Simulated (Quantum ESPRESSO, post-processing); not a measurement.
# 1T-SnS2, 2 layers, AA stacking: a series in the field along the normal, part 4 of 4

Wanted: a table for 1T-SnS2, 2 layers, AA stacking against the field along the normal, and what can be fitted to it.

Quantum ESPRESSO 7.5; plane-wave DFT, PBE, GBRV ultrasoft pseudopotentials.

So far. Step 2 (Relaxing cell and ions of the reference):  The last row is no step: it is a fresh SCF in the final cell with a new plane-wave basis, +22 meV from the row before, a sign that the cell is biased by the basis (Pulay stress). Step 5 (Band structure, 0 V/Å): Along this path the valence top lies between Γ and M and the conduction bottom at M.

## 7. Ground state, 0.4 V/Å

Input file m9.scf.in:

```
&control
  prefix = 'm9.scf'
  outdir = './out'
  pseudo_dir = './pseudo'
  calculation = 'scf'
  tprnfor = .true.
  tefield = .true.
  dipfield = .true.
/
&system
  ibrav = 0
  nat = 6
  ntyp = 2
  ecutwfc = 40
  ecutrho = 200
  occupations = 'smearing'
  smearing = 'fd'
  degauss = 0.002
  edir = 3
  emaxpos = 0.97
  eopreg = 0.04
  eamp = 0.00777876
  nbnd = 32
/
&electrons
  conv_thr = 1e-09
  mixing_beta = 0.4
  electron_maxstep = 120
  mixing_mode = 'plain'
  startingpot = 'file'
/
ATOMIC_SPECIES
  S   32.0600  s_pbe_v1.4.uspp.F.UPF
  Sn  118.7100  sn_pbe_v1.4.uspp.F.UPF
CELL_PARAMETERS angstrom
  3.64803620500000 0.00000000000000 0.00000000000000
  -1.82401810300000 3.15929202800000 0.00000000000000
  0.00000000000000 0.00000000000000 23.83033368500000
ATOMIC_POSITIONS crystal
  S   0.666666666700 0.333333333300 0.314154204400
  Sn  0.000000000000 0.000000000000 0.376644773400
  S   0.333333333300 0.666666666700 0.439059527300
  S   0.666666666700 0.333333333300 0.560940472700
  Sn  0.000000000000 0.000000000000 0.623355226600
  S   0.333333333300 0.666666666700 0.685845795600
K_POINTS automatic
  12 12 1 0 0 0
```

The run is started by

```bash
$ cp -r out/m0.scf.save out/m9.scf.save
$ OMP_NUM_THREADS=1 mpirun -n 4 pw.x -nk 4 -in m9.scf.in > m9.scf.out
```

Output:

```text
[banner, memory and clock lines left out]
Program PWSCF v.7.5 starts
[...]
number of electrons       =        52.00
     number of Kohn-Sham states=           32
     kinetic-energy cutoff     =      40.0000  Ry
     charge density cutoff     =     200.0000  Ry
[...]
number of k points=    74  Fermi-Dirac smearing, width (Ry)=  0.0020
[...]
Dense  grid:    88595 G-vectors     FFT dimensions: (  32,  32, 216)
[...]
The initial density is read from file :
[...]
negative rho (up, down):  4.630E-05 0.000E+00
[...]
Starting wfcs are   34 randomized atomic wfcs
[...]
negative rho (up, down):  4.316E-05 0.000E+00
[...]
estimated scf accuracy    <       1.95838924 Ry
[...]
negative rho (up, down):  1.339E-05 0.000E+00
[...]
estimated scf accuracy    <     787.57701843 Ry
[...]
negative rho (up, down):  8.813E-06 0.000E+00
[...]
estimated scf accuracy    <       0.28675205 Ry
[...]
negative rho (up, down):  8.600E-06 0.000E+00
[...]
estimated scf accuracy    <       0.04672517 Ry
[...]
negative rho (up, down):  1.039E-05 0.000E+00
[...]
estimated scf accuracy    <       0.01820498 Ry
[...]
negative rho (up, down):  1.497E-05 0.000E+00
[...]
estimated scf accuracy    <       0.01556008 Ry
[...]
negative rho (up, down):  1.721E-05 0.000E+00
[...]
estimated scf accuracy    <       0.01261910 Ry
[...]
negative rho (up, down):  1.791E-05 0.000E+00
[...]
estimated scf accuracy    <       0.01063894 Ry
[...]
negative rho (up, down):  1.787E-05 0.000E+00
[...]
estimated scf accuracy    <       0.00790921 Ry
[...]
negative rho (up, down):  1.945E-05 0.000E+00
[...]
estimated scf accuracy    <       0.00586669 Ry
[...]
negative rho (up, down):  1.113E-04 0.000E+00
[...]
estimated scf accuracy    <       0.00251728 Ry
[...]
negative rho (up, down):  3.349E-04 0.000E+00
[...]
estimated scf accuracy    <       0.00001863 Ry
[...]
negative rho (up, down):  1.138E-04 0.000E+00
[...]
estimated scf accuracy    <       0.00000532 Ry
[...]
negative rho (up, down):  4.256E-05 0.000E+00
[...]
estimated scf accuracy    <       0.00000135 Ry
[...]
negative rho (up, down):  4.539E-05 0.000E+00
[...]
estimated scf accuracy    <       0.00000036 Ry
[...]
negative rho (up, down):  4.944E-05 0.000E+00
[...]
estimated scf accuracy    <       0.00000019 Ry
[...]
negative rho (up, down):  4.861E-05 0.000E+00
[...]
estimated scf accuracy    <       0.00000004 Ry
[...]
negative rho (up, down):  4.640E-05 0.000E+00
[...]
estimated scf accuracy    <       0.00000004 Ry
[...]
negative rho (up, down):  4.567E-05 0.000E+00
[...]
estimated scf accuracy    <          2.4E-09 Ry
[...]
negative rho (up, down):  4.571E-05 0.000E+00
[...]
Computed dipole along edir(3) :
        Dipole                0.4707 Ry au,          1.1964 Debye
        Dipole field          0.0032 Ry au,
        E field amplitude [Ha a.u.]:  7.7788E-03
        Potential amp.        0.3966 Ry
        Total length         43.2315 bohr
[...]
the Fermi energy is     0.6031 ev
!    total energy              =    -415.03321786 Ry
     estimated scf accuracy    <          1.6E-10 Ry
     smearing contrib. (-TS)   =      -0.00000000 Ry
     internal energy E=F+TS    =    -415.03321786 Ry
[...]
one-electron contribution =   -1993.13300102 Ry
     hartree contribution      =    1014.07019923 Ry
     xc contribution           =    -119.94407489 Ry
     ewald contribution        =     683.97947955 Ry
     electric field correction =      -0.00582072 Ry
     convergence has been achieved in  20 iterations
     negative rho (up, down):  4.571E-05 0.000E+00
[...]
Total force =     0.010702     Total SCF correction =     0.000068
[...]
```

Wall time 3.2 min (4 MPI ranks of Arm Neoverse V2, shared host); peak memory 0.91 GiB.

Numbers from this step:

```
free energy                          : -5646.8146 eV
Fermi energy                         : 0.6031 eV
dipole along the normal              : 0.2491 e·Å
valence top, on the run's zero       : -0.01668 eV
conduction bottom, on the run's zero : 1.219 eV
gap by band count                    : 1.236 eV
```

## 8. Self-consistent run, -0.4 V/Å

m10.scf.in is the input of step 7 with these lines changed:

```diff
@@ -1,3 +1,3 @@
 &control
-  prefix = 'm9.scf'
+  prefix = 'm10.scf'
   outdir = './out'
@@ -21,3 +21,3 @@
   eopreg = 0.04
-  eamp = 0.00777876
+  eamp = -0.00777876
   nbnd = 32
```

The run is started by

```bash
$ cp -r out/m0.scf.save out/m10.scf.save
$ OMP_NUM_THREADS=1 mpirun -n 4 pw.x -nk 4 -in m10.scf.in > m10.scf.out
```

Output:

```text
[banner, memory and clock lines left out]
Program PWSCF v.7.5 starts
[...]
number of electrons       =        52.00
     number of Kohn-Sham states=           32
     kinetic-energy cutoff     =      40.0000  Ry
     charge density cutoff     =     200.0000  Ry
[...]
number of k points=    74  Fermi-Dirac smearing, width (Ry)=  0.0020
[...]
Dense  grid:    88595 G-vectors     FFT dimensions: (  32,  32, 216)
[...]
The initial density is read from file :
[...]
negative rho (up, down):  4.630E-05 0.000E+00
[...]
Starting wfcs are   34 randomized atomic wfcs
[...]
negative rho (up, down):  4.325E-05 0.000E+00
[...]
estimated scf accuracy    <       1.95745949 Ry
[...]
negative rho (up, down):  1.008E-05 0.000E+00
[...]
estimated scf accuracy    <     794.77147580 Ry
[...]
negative rho (up, down):  6.412E-06 0.000E+00
[...]
estimated scf accuracy    <       0.31993376 Ry
[...]
negative rho (up, down):  6.358E-06 0.000E+00
[...]
estimated scf accuracy    <       0.05183712 Ry
[...]
negative rho (up, down):  7.782E-06 0.000E+00
[...]
estimated scf accuracy    <       0.01809922 Ry
[...]
negative rho (up, down):  1.154E-05 0.000E+00
[...]
estimated scf accuracy    <       0.01524778 Ry
[...]
negative rho (up, down):  1.342E-05 0.000E+00
[...]
estimated scf accuracy    <       0.01244801 Ry
[...]
negative rho (up, down):  1.423E-05 0.000E+00
[...]
estimated scf accuracy    <       0.01069517 Ry
[...]
negative rho (up, down):  1.424E-05 0.000E+00
[...]
estimated scf accuracy    <       0.00809399 Ry
[...]
negative rho (up, down):  1.555E-05 0.000E+00
[...]
estimated scf accuracy    <       0.00595065 Ry
[...]
negative rho (up, down):  3.545E-05 0.000E+00
[...]
estimated scf accuracy    <       0.00300831 Ry
[...]
negative rho (up, down):  2.829E-04 0.000E+00
[...]
estimated scf accuracy    <       0.00003228 Ry
[...]
negative rho (up, down):  1.257E-04 0.000E+00
[...]
estimated scf accuracy    <       0.00000344 Ry
[...]
negative rho (up, down):  5.469E-05 0.000E+00
[...]
estimated scf accuracy    <       0.00000097 Ry
[...]
negative rho (up, down):  4.509E-05 0.000E+00
[...]
estimated scf accuracy    <       0.00000057 Ry
[...]
negative rho (up, down):  4.825E-05 0.000E+00
[...]
estimated scf accuracy    <       0.00000009 Ry
[...]
negative rho (up, down):  4.665E-05 0.000E+00
[...]
estimated scf accuracy    <       0.00000002 Ry
[...]
negative rho (up, down):  4.584E-05 0.000E+00
[...]
estimated scf accuracy    <          4.9E-09 Ry
[...]
negative rho (up, down):  4.573E-05 0.000E+00
[...]
Computed dipole along edir(3) :
        Dipole               -0.4707 Ry au,         -1.1965 Debye
        Dipole field         -0.0032 Ry au,
        E field amplitude [Ha a.u.]: -7.7788E-03
        Potential amp.       -0.3966 Ry
        Total length         43.2315 bohr
[...]
the Fermi energy is     0.4907 ev
!    total energy              =    -415.03321785 Ry
     estimated scf accuracy    <          4.6E-10 Ry
     smearing contrib. (-TS)   =      -0.00000000 Ry
     internal energy E=F+TS    =    -415.03321785 Ry
[...]
one-electron contribution =   -1993.13257978 Ry
     hartree contribution      =    1014.06978255 Ry
     xc contribution           =    -119.94407921 Ry
     ewald contribution        =     683.97947955 Ry
     electric field correction =      -0.00582095 Ry
     convergence has been achieved in  19 iterations
     negative rho (up, down):  4.573E-05 0.000E+00
[...]
Total force =     0.010682     Total SCF correction =     0.000088
[...]
```

Run time: 3.1 min. Hardware: 4 MPI ranks; peak memory 0.74 GiB; 12 min of CPU time.

This step gave:

| Item | Value |
| --- | --- |
| Fermi energy | 0.4907 eV |
| dipole along the normal | -0.2491 e·Å |
| valence top, on the run's zero | -0.1291 eV |
| conduction bottom, on the run's zero | 1.107 eV |

## 9. The series side by side

The series in one table, energies over the lowest:

```csv
the field along the normal,dipole (e Å),gap along the path (eV),"upper vacuum line at the top atoms, over the zero (eV)","lower vacuum line at the bottom atoms, over the zero (eV)",energy (eV)
-0.4 V/Å,-0.2491,1.231,6.754,6.386,0.0000
-0.3 V/Å,-0.1867,1.314,6.746,6.473,0.0218
-0.2 V/Å,-0.1245,1.393,6.74,6.558,0.0373
-0.1 V/Å,-0.06213,1.458,6.728,6.638,0.0467
-0.05 V/Å,-0.03106,1.479,6.717,6.672,0.0490
0 V/Å,-2.082e-05,1.487,6.7,6.699,0.0498
0.05 V/Å,0.03106,1.479,6.672,6.717,0.0490
0.1 V/Å,0.06213,1.458,6.638,6.728,0.0467
0.2 V/Å,0.1244,1.392,6.558,6.74,0.0373
0.3 V/Å,0.1867,1.314,6.473,6.747,0.0218
0.4 V/Å,0.2491,1.231,6.386,6.753,0.0000
```

## 10. The arithmetic

4πα/A = 180.95 × 0.6213 e Å²/V / 11.525 Å² = 9.75 Å.

In linear response the energy changes by −(p₀ + p)E/2: at 0.2 V/Å, −(-0.0000 + 0.1244) × 0.2/2 = -0.0124 eV; the runs give -0.0124 eV.

## 11. What came out

```
4πα/A from the weak fields                                                       : 9.75 Å
gap along the path, at -0.4 V/Å and at 0.4 V/Å                                   : 1.23, 1.23 eV
upper vacuum line at the top atoms, over the zero, at -0.4 V/Å and at 0.4 V/Å    : 6.75, 6.39 eV
lower vacuum line at the bottom atoms, over the zero, at -0.4 V/Å and at 0.4 V/Å : 6.39, 6.75 eV
```

The series holds 11 members; 4πα/A from the weak fields: 9.75 Å (PBE, GBRV ultrasoft). The strongest fields leave the weak-field line by 0.2 % of the induced dipole. From -0.4 V/Å to 0.4 V/Å the gap along the path goes from 1.23 to 1.23 eV by way of 1.49 at 0 V/Å. From -0.4 V/Å to 0.4 V/Å the upper vacuum line at the top atoms, over the zero falls from 6.75 to 6.39 eV. From -0.4 V/Å to 0.4 V/Å the lower vacuum line at the bottom atoms, over the zero rises from 6.39 to 6.75 eV. Ions are held; semilocal gaps are too small; in strong fields empty levels can belong to the vacuum; one stacking.

[Logs are printed without paths, hosts, clocks, repeated set-up lines and the standing remarks that a program may print on its own settings, such as how far it seeks lower states.]

[Hosts, paths, dates, database ids (printed as entryN), source tags and the programs' standing remarks are cut or masked in the printed files.]

[Maps of the electrostatic potential energy from the unnamed code leave out the sawtooth potential of an applied field or a dipole correction, so their vacuum need not be flat; planar profiles and work functions include it.]
